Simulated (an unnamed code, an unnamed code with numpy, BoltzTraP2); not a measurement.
# KScTe2 (invented, CuAu-ordered zincblende type): Seebeck coefficient, 600 K against p-type doping, fitted and tested on a withheld row

System: KScTe2 (invented, CuAu-ordered zincblende type), 1 K, 1 Sc and 2 Te in the cell, space group P-4m2. Cell as run: a = 4.522, b = 4.522, c = 7.975 Å, angles 90.0, 90.0, 90.0°, 4 atoms. From the study “Band extrema and thermoelectric coefficients of KScTe2 (invented, CuAu-ordered zincblende type)”.

Method: DFT LDA, scalar-relativistic, plane waves, PAW (unnamed code). Settings shared by all rows: cutoff 420 eV. Semilocal functionals usually give gaps that are too small, and light masses that are too light along with them. Spin–orbit coupling is left out, which can shift and split bands of the heavier elements. The structure was built on a prototype and is not known to exist; its stability against other structures was not tested.

Boltzmann transport in rigid bands with a constant relaxation time, without phonon drag. Mean of the diagonal.

Results; the value marked ? is withheld:

```
p-type doping (cm⁻³)  Seebeck coefficient, 600 K (μV/K)
            1.000e17                                  ?
            1.000e18                              818.8
            3.000e18                              724.2
            1.000e19                              620.4
            3.000e19                              525.8
            1.000e20                              422.1
            3.000e20                              327.5
            1.000e21                              224.2
```

Q: Choose a law, fit it, and give the withheld Seebeck coefficient, 600 K (p-type doping = 1.000e17 cm⁻³).

**Law.** For a non-degenerate semiconductor the Seebeck coefficient moves by (k/e) ln 10 = 198 μV/K for each decade of carriers, a straight line in log10 n. Only rows with |S| over 200 μV/K (a picked bound, near the onset of degeneracy) and past any maximum of |S| are used. In symbols, S = c0 + c1 log10 n, with Seebeck coefficient, 600 K in μV/K.

**Fit.** Least squares on 7 rows: the means are 19.4901 for log10 n and 523.286 for the value; the sums about the means are Sxx = 7.00091 and Sxy = -1387.93. So c1 = Sxy/Sxx = -198.249 and c0 = 523.286 − c1 × 19.4901 = 4387.2.

```
p-type doping (cm⁻³)  log10 n  computed     fit  computed − fit
            1.000e18       18     818.8  818.72            0.08
            3.000e18   18.477     724.2  724.15            0.05
            1.000e19       19     620.4  620.47           -0.07
            3.000e19   19.477     525.8  525.90           -0.10
            1.000e20       20     422.1  422.22           -0.12
            3.000e20   20.477     327.5  327.66           -0.16
            1.000e21       21     224.2  223.97            0.23
```

The slope is -198 μV/K a decade, 100 % of the non-degenerate 198.

**Prediction.** At p-type doping = 1.000e17 cm⁻³, log10 n = 17, so the law predicts 1016.97 μV/K. The computed value is 1017.3 μV/K, 0.33 above the prediction (under 0.1 % of it). The row lies beyond the fitted rows, so this is an extrapolation. The miss is 2.6 times the rms residual of the fit, 0.13.

Measured cost of this study's runs, whether or not they are used above (unnamed code, LDA, KScTe2, 4 atoms, cutoff 420 eV), all on 2 threads of Arm Neoverse V2, shared host:

| run | k-mesh | dense mesh | runs | wall time |
| --- | --- | --- | --- | --- |
| SCF | 4×4×4 | – | 1 | 3.8 s |
| cell relaxation | 4×4×4 | – | 1 | 38 s |
| cell relaxation | 6×6×4 | – | 2 | 25 to 26 s each |
| SCF, dense-mesh levels and bands, from a saved state | 6×6×4 | 14×14×8 | 1 | 47 s |
| SCF and states at listed k-points, from a saved state | 6×6×4 | – | 1 | 37 s |

[Launcher and loader lines and one remark on files are left out of these logs.]

[Logs are printed without paths, hosts, clocks, repeated set-up lines and the standing remarks that a program may print on its own settings, such as how far it seeks lower states.]

[Hosts, paths, dates, database ids (printed as entryN), source tags and the programs' standing remarks are cut or masked in the printed files.]
